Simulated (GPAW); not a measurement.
# Settings that the conductance of CO in line between two B chains needs, part 2 of 3

Wanted: a convergence study of zero-bias transport through CO in line between two B chains, with run times.

GPAW 26.7.0; GPAW LCAO, PAW setups; Landauer transmission from Green's functions with principal layers (ASE), zero bias.

So far, transmission at the Fermi level (one spin): step 2 (the reference run) 1.71; step 5 (grid spacing 0.22 Å) 1.72; step 6 (grid spacing 0.16 Å) 1.71; step 7 (grid spacing 0.14 Å) 1.71; step 9 (broadening 1.00e-6 eV) 1.72.

## Step 10: Broadening: eta = 0.001

Contents of run.py:

```python
import json
import numpy as np
from ase import Atoms
from ase.transport.calculators import TransportCalculator
from gpaw import GPAW, FermiDirac
from gpaw.lcao.tools import get_lcao_hamiltonian
from scipy.linalg import eigh

# The junction with lead layers at both ends, along the third cell vector
device = Atoms(
    ['B', 'B', 'B', 'B', 'B', 'B', 'C', 'O', 'B', 'B', 'B', 'B', 'B', 'B'],
    positions=[
        [4.50000, 4.50000, 0.77500],
        [4.50000, 4.50000, 2.32500],
        [4.50000, 4.50000, 3.87500],
        [4.50000, 4.50000, 5.42500],
        [4.50000, 4.50000, 6.97500],
        [4.50000, 4.50000, 8.52500],
        [4.50000, 4.50000, 9.89410],
        [4.50000, 4.50000, 11.05410],
        [4.50000, 4.50000, 12.31310],
        [4.50000, 4.50000, 13.86310],
        [4.50000, 4.50000, 15.41310],
        [4.50000, 4.50000, 16.96310],
        [4.50000, 4.50000, 18.51310],
        [4.50000, 4.50000, 20.06310]],
    cell=[[9.0, 0.0, 0.0], [0.0, 9.0, 0.0], [0.0, 0.0, 20.8381]],
    pbc=True)

# One principal layer of the lead: the first 4 atoms of the device
lead = Atoms(
    ['B', 'B', 'B', 'B'],
    positions=[
        [4.50000, 4.50000, 0.77500],
        [4.50000, 4.50000, 2.32500],
        [4.50000, 4.50000, 3.87500],
        [4.50000, 4.50000, 5.42500]],
    cell=[[9.0, 0.0, 0.0], [0.0, 9.0, 0.0], [0.0, 0.0, 6.2]],
    pbc=True)

settings = dict(mode='lcao', basis='szp(dzp)', xc='PBE', h=0.18,
                occupations=FermiDirac(0.1), maxiter=250,
                mixer=dict(beta=0.1, nmaxold=8, weight=100.0),
                convergence=dict(density=0.0001))
energies = np.arange(-3, 3 + 1e-9, 0.075)
eta = 0.001
n1, n2 = 1, 1
# k and -k transmit alike, so half of the mesh across the current serves
mesh = [(i, j) for i in range(n1) for j in range(n2) if (i, j) <= (-i % n1, -j % n2)]
weights = np.array([1 if (i, j) == (-i % n1, -j % n2) else 2 for i, j in mesh]) / (n1 * n2)

# [... helper functions left out ...]
fermi_lead = ground_state(lead, (1, 1, 18), 'lead.txt')
fermi_device = ground_state(device, (1, 1, 4), 'device.txt')
# [... loop over the mesh left out, but for ...]
        # Shift the lead onto the potential of the device's first layer
        shift = ((H[:, 0, 0] - H0[:, 0, 0]) / S0[0, 0]).real.mean()
# [...]
kT = 8.617333e-5 * 300
bias = [0.1, 0.2, 0.5, 1.0, 1.5, 2.0]
# [... integrals and printing left out ...]
```

Launch:

```
OMP_NUM_THREADS=1 OPENBLAS_NUM_THREADS=1 python run.py
```

What it wrote:

```text
basis functions: device 126, principal layer 36
Fermi level: lead -6.2062 eV, device -5.9720 eV; lead shifted by -0.0100 eV
largest coupling past the next layer 9.76e-05 eV, largest misfit of the first layer 0.100 eV
  E-E_F (eV)   T (one spin)  [channel counts left out]
    -3.000    1.1524e-12
    -2.925    2.0938e-13
    -2.850    4.9533e-14
    -2.775    1.3941e-14
    -2.700    4.4428e-15
    -2.625    1.5562e-15
    -2.550    5.8851e-16
    -2.475    2.3861e-16
    -2.400    1.0475e-16
    -2.325    5.2291e-17
    -2.250    3.3917e-17
    -2.175    3.4672e-17
    -2.100    5.6624e-17
    -2.025    1.2261e-16
    -1.950    3.0565e-16
    -1.875    8.3101e-16
[...]
2.475    1.1979e+00
     2.550    1.1953e+00
     2.625    1.1925e+00
     2.700    1.1896e+00
     2.775    1.1866e+00
     2.850    1.1836e+00
     2.925    1.1805e+00
     3.000    1.1773e+00
conductance at 300 K: 1.6953 G0 a cell; thermopower 0.5229 uV/K
current from the zero-bias T(E) at 0.1 V: 13.131 uA
current from the zero-bias T(E) at 0.2 V: 26.234 uA
current from the zero-bias T(E) at 0.5 V: 65.091 uA
current from the zero-bias T(E) at 1.0 V: 126.37 uA
current from the zero-bias T(E) at 1.5 V: 176.01 uA
current from the zero-bias T(E) at 2.0 V: 203.66 uA
```

It took 43 s on 1 thread of Arm Neoverse V2, shared host; peak memory 0.96 GiB.

This step gave:

```
conductance                                : 1.695 G₀
transmission at the Fermi level (one spin) : 1.698
```

One spin. The transmission, zone mean by energy, zero at the Fermi level:

```tsv
energy (eV)	transmission, zone mean
-3.00	1.2e-12
-2.77	0
-2.55	0
-2.40	0
-2.17	0
-1.95	0
-1.73	0
-1.57	0
-1.35	2.2e-11
-1.12	1.9e-9
-0.90	1.8e-7
-0.75	0.627
-0.53	1.44
-0.30	1.65
-0.07	1.70
0.00	1.70
0.07	1.68
0.30	1.61
0.53	1.51
0.75	1.41
0.90	1.35
1.12	1.29
1.35	1.25
1.57	1.23
1.73	1.22
1.95	1.21
2.17	1.21
2.40	1.20
2.55	1.20
2.77	1.19
3.00	1.18
```

Not self-consistent under bias; the bias window is split evenly. The current through one cell, from the zero-bias transmission by bias:

```tsv
bias (V)	current through one cell, from the zero-bias transmission (μA)
0.100	13.1
0.200	26.2
0.500	65.1
1.000	126
1.500	176
2.000	204
```

The conductance, 1.70 G₀, lies 1.0 % below that of the base run.

## Step 11: Varying the broadening: eta = 0.01

run.py: that of step 10 with these lines changed.

```diff
@@ -45,3 +45,3 @@
 energies = np.arange(-3, 3 + 1e-9, 0.075)
-eta = 0.001
+eta = 0.01
 n1, n2 = 1, 1
```

What it wrote:

```text
basis functions: device 126, principal layer 36
Fermi level: lead -6.2062 eV, device -5.9720 eV; lead shifted by -0.0100 eV
largest coupling past the next layer 9.76e-05 eV, largest misfit of the first layer 0.100 eV
  E-E_F (eV)   T (one spin)  [channel counts left out]
    -3.000    1.1486e-10
    -2.925    2.0896e-11
    -2.850    4.9466e-12
[...]
2.925    1.1244e+00
     3.000    1.1219e+00
conductance at 300 K: 1.5311 G0 a cell; thermopower 0.08201 uV/K
current from the zero-bias T(E) at 0.1 V: 11.858 uA
current from the zero-bias T(E) at 0.2 V: 23.688 uA
current from the zero-bias T(E) at 0.5 V: 58.72 uA
current from the zero-bias T(E) at 1.0 V: 113.58 uA
current from the zero-bias T(E) at 1.5 V: 157.28 uA
current from the zero-bias T(E) at 2.0 V: 183 uA
```

Wall time 43 s (1 thread); peak memory 0.96 GiB.

One spin. Table of transmission, zone mean by energy, zero at the Fermi level:

```tsv
energy (eV)	transmission, zone mean
-3.00	1.1e-10
-2.85	4.9e-12
-2.70	0
-2.55	0
-2.33	0
-2.17	0
-2.02	0
-1.88	0
-1.73	0
-1.57	1.0e-11
-1.35	2.2e-9
-1.20	4.7e-7
-1.05	3.9e-7
-0.90	1.7e-5
-0.75	0.445
-0.60	1.06
-0.38	1.40
-0.23	1.50
-0.07	1.53
0.00	1.53
0.07	1.53
0.23	1.50
0.38	1.45
0.60	1.36
0.75	1.31
0.90	1.26
1.05	1.22
1.20	1.19
1.35	1.17
1.57	1.16
1.73	1.15
1.88	1.15
2.02	1.15
2.17	1.14
2.33	1.14
2.55	1.14
2.70	1.13
2.85	1.13
3.00	1.12
```

The conductance, 1.53 G₀, lies 11 % below that of the base run.

## Step 12: Broadening: eta = 0.05

run.py: that of step 11 with these lines changed.

```diff
@@ -45,3 +45,3 @@
 energies = np.arange(-3, 3 + 1e-9, 0.075)
-eta = 0.01
+eta = 0.05
 n1, n2 = 1, 1
```

What it wrote:

```text
basis functions: device 126, principal layer 36
Fermi level: lead -6.2062 eV, device -5.9720 eV; lead shifted by -0.0100 eV
largest coupling past the next layer 9.76e-05 eV, largest misfit of the first layer 0.100 eV
  E-E_F (eV)   T (one spin)  [channel counts left out]
    -3.000    2.6556e-09
    -2.925    4.9809e-10
    -2.850    1.1967e-10
[...]
2.925    9.0563e-01
     3.000    9.0529e-01
conductance at 300 K: 0.9736 G0 a cell; thermopower -1.872 uV/K
current from the zero-bias T(E) at 0.1 V: 7.5392 uA
current from the zero-bias T(E) at 0.2 V: 15.053 uA
current from the zero-bias T(E) at 0.5 V: 37.191 uA
current from the zero-bias T(E) at 1.0 V: 71.054 uA
current from the zero-bias T(E) at 1.5 V: 97.118 uA
current from the zero-bias T(E) at 2.0 V: 115.58 uA
```

Run time: 42 s. Hardware: 1 thread; peak memory 0.96 GiB.

One spin. The transmission, zone mean by energy, zero at the Fermi level:

```tsv
energy (eV)	transmission, zone mean
-3.00	2.7e-9
-2.85	1.2e-10
-2.70	1.1e-11
-2.55	1.5e-12
-2.33	0
-2.17	0
-2.02	0
-1.88	2.0e-12
-1.73	1.9e-11
-1.57	2.5e-10
-1.35	4.7e-8
-1.20	3.3e-6
-1.05	8.5e-6
-0.90	3.2e-4
-0.75	0.117
-0.60	0.454
-0.38	0.767
-0.23	0.883
-0.07	0.954
0.00	0.976
0.07	0.990
0.23	1.00
0.38	0.996
0.60	0.969
0.75	0.947
0.90	0.927
1.05	0.911
1.20	0.900
1.35	0.894
1.57	0.891
1.73	0.893
1.88	0.895
2.02	0.898
2.17	0.901
2.33	0.904
2.55	0.906
2.70	0.906
2.85	0.906
3.00	0.905
```

The conductance, 0.974 G₀, lies 43 % below that of the base run.

## Step 13: Convergence in the broadening

The runs and the base run on one axis.

This step: convergence of the conductance (GPAW 26.7.0).

Table of conductance by log10 of the broadening in eV:

```tsv
log10 of the broadening in eV	conductance (G₀)
-6.00	1.71
-4.00	1.71
-3.00	1.70
-2.00	1.53
-1.30	0.974
```

## Step 14: Varying the energy step: de = 0.2

The thermal integrals interpolate T(E), so the step must resolve what lies within a few kT of the Fermi level.

This step: GPAW LCAO, PAW setups; Landauer transmission from Green's functions with principal layers (ASE), zero bias (GPAW 26.7.0).

run.py: that of step 12 with these lines changed.

```diff
@@ -44,4 +44,4 @@
                 convergence=dict(density=0.0001))
-energies = np.arange(-3, 3 + 1e-9, 0.075)
-eta = 0.05
+energies = np.arange(-3, 3 + 1e-9, 0.2)
+eta = 0.0001
 n1, n2 = 1, 1
```

What it wrote:

```text
basis functions: device 126, principal layer 36
Fermi level: lead -6.2062 eV, device -5.9720 eV; lead shifted by -0.0100 eV
largest coupling past the next layer 9.76e-05 eV, largest misfit of the first layer 0.100 eV
  E-E_F (eV)   T (one spin)  [channel counts left out]
    -3.000    1.1524e-14
    -2.800    2.0941e-16
    -2.600    1.1165e-17
    -2.400    1.0475e-18
    -2.200    3.2485e-19
    -2.000    1.6432e-18
    -1.800    2.4322e-17
    -1.600    6.4855e-16
    -1.400    5.0897e-14
    -1.200    5.2207e-11
    -1.000    9.4143e-11
    -0.800    2.0252e-01
    -0.600    1.3049e+00
    -0.400    1.6100e+00
    -0.200    1.7097e+00
     0.000    1.7149e+00
[...]
1.600    1.2332e+00
     1.800    1.2236e+00
     2.000    1.2175e+00
     2.200    1.2124e+00
     2.400    1.2065e+00
     2.600    1.1995e+00
     2.800    1.1915e+00
     3.000    1.1830e+00
conductance at 300 K: 1.7097 G0 a cell; thermopower 0.5067 uV/K
current from the zero-bias T(E) at 0.1 V: 13.238 uA
current from the zero-bias T(E) at 0.2 V: 26.437 uA
current from the zero-bias T(E) at 0.5 V: 65.598 uA
current from the zero-bias T(E) at 1.0 V: 127.2 uA
current from the zero-bias T(E) at 1.5 V: 174.37 uA
current from the zero-bias T(E) at 2.0 V: 202.37 uA
```

Run time: 43 s. Hardware: 1 thread; peak memory 0.96 GiB.

This step gave:

```
conductance                                : 1.710 G₀
transmission at the Fermi level (one spin) : 1.715
```

One spin. Transmission, zone mean against energy, zero at the Fermi level:

energy (eV), transmission, zone mean and a bar:
```
    -3.00       0.00 
    -2.80       0.00 
    -2.60       0.00 
    -2.40       0.00 
    -2.20       0.00 
    -2.00       0.00 
    -1.80       0.00 
    -1.60       0.00 
    -1.40       0.00 
    -1.20       0.00 
    -1.00       0.00 
    -0.80       0.20 ####
    -0.60       1.30 #######################
    -0.40       1.61 ############################
    -0.20       1.71 ##############################
     0.00       1.71 ##############################
     0.20       1.66 #############################
     0.40       1.58 ############################
     0.60       1.48 ##########################
     0.80       1.40 ########################
     1.00       1.33 #######################
     1.20       1.28 ######################
     1.40       1.25 ######################
     1.60       1.23 ######################
     1.80       1.22 #####################
     2.00       1.22 #####################
     2.20       1.21 #####################
     2.40       1.21 #####################
     2.60       1.20 #####################
     2.80       1.19 #####################
     3.00       1.18 #####################
```

Not self-consistent under bias; the bias window is split evenly. Current through one cell, from the zero-bias transmission against bias:

```tsv
bias (V)	current through one cell, from the zero-bias transmission (μA)
0.100	13.2
0.200	26.4
0.500	65.6
1.000	127
1.500	174
2.000	202
```

The conductance equals that of the base run to 0.2 %.

## Step 15: Energy step: de = 0.1

run.py: that of step 14 with these lines changed.

```diff
@@ -44,3 +44,3 @@
                 convergence=dict(density=0.0001))
-energies = np.arange(-3, 3 + 1e-9, 0.2)
+energies = np.arange(-3, 3 + 1e-9, 0.1)
 eta = 0.0001
```

What it wrote:

```text
basis functions: device 126, principal layer 36
Fermi level: lead -6.2062 eV, device -5.9720 eV; lead shifted by -0.0100 eV
largest coupling past the next layer 9.76e-05 eV, largest misfit of the first layer 0.100 eV
  E-E_F (eV)   T (one spin)  [channel counts left out]
    -3.000    1.1524e-14
    -2.900    1.2647e-15
    -2.800    2.0941e-16
    -2.700    4.4429e-17
    -2.600    1.1165e-17
    -2.500    3.1987e-18
    -2.400    1.0475e-18
    -2.300    4.3539e-19
    -2.200    3.2485e-19
    -2.100    5.6624e-19
    -2.000    1.6432e-18
    -1.900    5.9045e-18
    -1.800    2.4322e-17
    -1.700    1.1511e-16
    -1.600    6.4855e-16
    -1.500    4.6780e-15
[...]
2.300    1.2096e+00
     2.400    1.2065e+00
     2.500    1.2032e+00
     2.600    1.1995e+00
     2.700    1.1956e+00
     2.800    1.1915e+00
     2.900    1.1873e+00
     3.000    1.1830e+00
conductance at 300 K: 1.7122 G0 a cell; thermopower 0.5615 uV/K
current from the zero-bias T(E) at 0.1 V: 13.261 uA
current from the zero-bias T(E) at 0.2 V: 26.494 uA
current from the zero-bias T(E) at 0.5 V: 65.743 uA
current from the zero-bias T(E) at 1.0 V: 127.67 uA
current from the zero-bias T(E) at 1.5 V: 177.78 uA
current from the zero-bias T(E) at 2.0 V: 206.15 uA
```

Run time: 44 s. Hardware: 1 thread; peak memory 0.96 GiB.

Numbers from this step:

```
conductance : 1.712 G₀
```

One spin. The transmission, zone mean by energy, zero at the Fermi level:

```tsv
energy (eV)	transmission, zone mean
-3.00	0
-2.80	0
-2.70	0
-2.50	0
-2.40	0
-2.20	0
-2.00	0
-1.90	0
-1.70	0
-1.50	0
-1.40	0
-1.20	5.2e-11
-1.10	2.2e-11
-0.90	1.8e-9
-0.70	0.948
-0.60	1.30
-0.40	1.61
-0.20	1.71
-0.10	1.72
0.00	1.71
0.10	1.69
0.20	1.66
0.40	1.58
0.60	1.48
0.70	1.44
0.90	1.36
1.10	1.30
1.20	1.28
1.40	1.25
1.50	1.24
1.70	1.23
1.90	1.22
2.00	1.22
2.20	1.21
2.40	1.21
2.50	1.20
2.70	1.20
2.80	1.19
3.00	1.18
```

Not self-consistent under bias; the bias window is split evenly. The current through one cell, from the zero-bias transmission by bias:

```tsv
bias (V)	current through one cell, from the zero-bias transmission (μA)
0.100	13.3
0.200	26.5
0.500	65.7
1.000	128
1.500	178
2.000	206
```

The conductance equals that of the base run to 0.2 %.

## Step 16: Varying the energy step: de = 0.025

run.py: that of step 15 with these lines changed.

```diff
@@ -44,3 +44,3 @@
                 convergence=dict(density=0.0001))
-energies = np.arange(-3, 3 + 1e-9, 0.1)
+energies = np.arange(-3, 3 + 1e-9, 0.025)
 eta = 0.0001
```

What it wrote:

```text
basis functions: device 126, principal layer 36
Fermi level: lead -6.2062 eV, device -5.9720 eV; lead shifted by -0.0100 eV
largest coupling past the next layer 9.76e-05 eV, largest misfit of the first layer 0.100 eV
  E-E_F (eV)   T (one spin)  [channel counts left out]
    -3.000    1.1524e-14
    -2.975    6.2840e-15
    -2.950    3.5669e-15
[...]
2.975    1.1841e+00
     3.000    1.1830e+00
conductance at 300 K: 1.7133 G0 a cell; thermopower 0.5736 uV/K
current from the zero-bias T(E) at 0.1 V: 13.27 uA
current from the zero-bias T(E) at 0.2 V: 26.512 uA
current from the zero-bias T(E) at 0.5 V: 65.79 uA
current from the zero-bias T(E) at 1.0 V: 127.8 uA
current from the zero-bias T(E) at 1.5 V: 178.71 uA
current from the zero-bias T(E) at 2.0 V: 207.53 uA
```

The job ended after 45 s (1 thread; peak memory 0.96 GiB).

The conductance equals that of the base run to 0.2 %.

## Step 17: Energy step: de = 0.0125

run.py: that of step 16 with these lines changed.

```diff
@@ -44,3 +44,3 @@
                 convergence=dict(density=0.0001))
-energies = np.arange(-3, 3 + 1e-9, 0.025)
+energies = np.arange(-3, 3 + 1e-9, 0.0125)
 eta = 0.0001
```

What it wrote:

```text
basis functions: device 126, principal layer 36
Fermi level: lead -6.2062 eV, device -5.9720 eV; lead shifted by -0.0100 eV
largest coupling past the next layer 9.76e-05 eV, largest misfit of the first layer 0.100 eV
  E-E_F (eV)   T (one spin)  [channel counts left out]
    -3.000    1.1524e-14
    -2.987    8.4632e-15
    -2.975    6.2840e-15
[...]
2.988    1.1836e+00
     3.000    1.1830e+00
conductance at 300 K: 1.7133 G0 a cell; thermopower 0.5735 uV/K
current from the zero-bias T(E) at 0.1 V: 13.27 uA
current from the zero-bias T(E) at 0.2 V: 26.513 uA
current from the zero-bias T(E) at 0.5 V: 65.792 uA
current from the zero-bias T(E) at 1.0 V: 127.81 uA
current from the zero-bias T(E) at 1.5 V: 178.76 uA
current from the zero-bias T(E) at 2.0 V: 207.7 uA
```

Run time: 46 s. Hardware: 1 thread; peak memory 0.96 GiB.

The conductance equals that of the base run to 0.2 %.

## Step 18: Convergence in the energy step

The runs and the base run on one axis.

This step: convergence of the conductance (GPAW 26.7.0).

Table of conductance by energy step:

```tsv
energy step (eV)	conductance (G₀)
0.0125	1.71
0.0250	1.71
0.0750	1.71
0.1000	1.71
0.2000	1.71
```

(Continued in part 3 of 3.)

[Logs are printed without paths, hosts, clocks, repeated set-up lines and the standing remarks that a program may print on its own settings, such as how far it seeks lower states.]

[Hosts, paths, dates, database ids (printed as entryN), source tags and the programs' standing remarks are cut or masked in the printed files.]
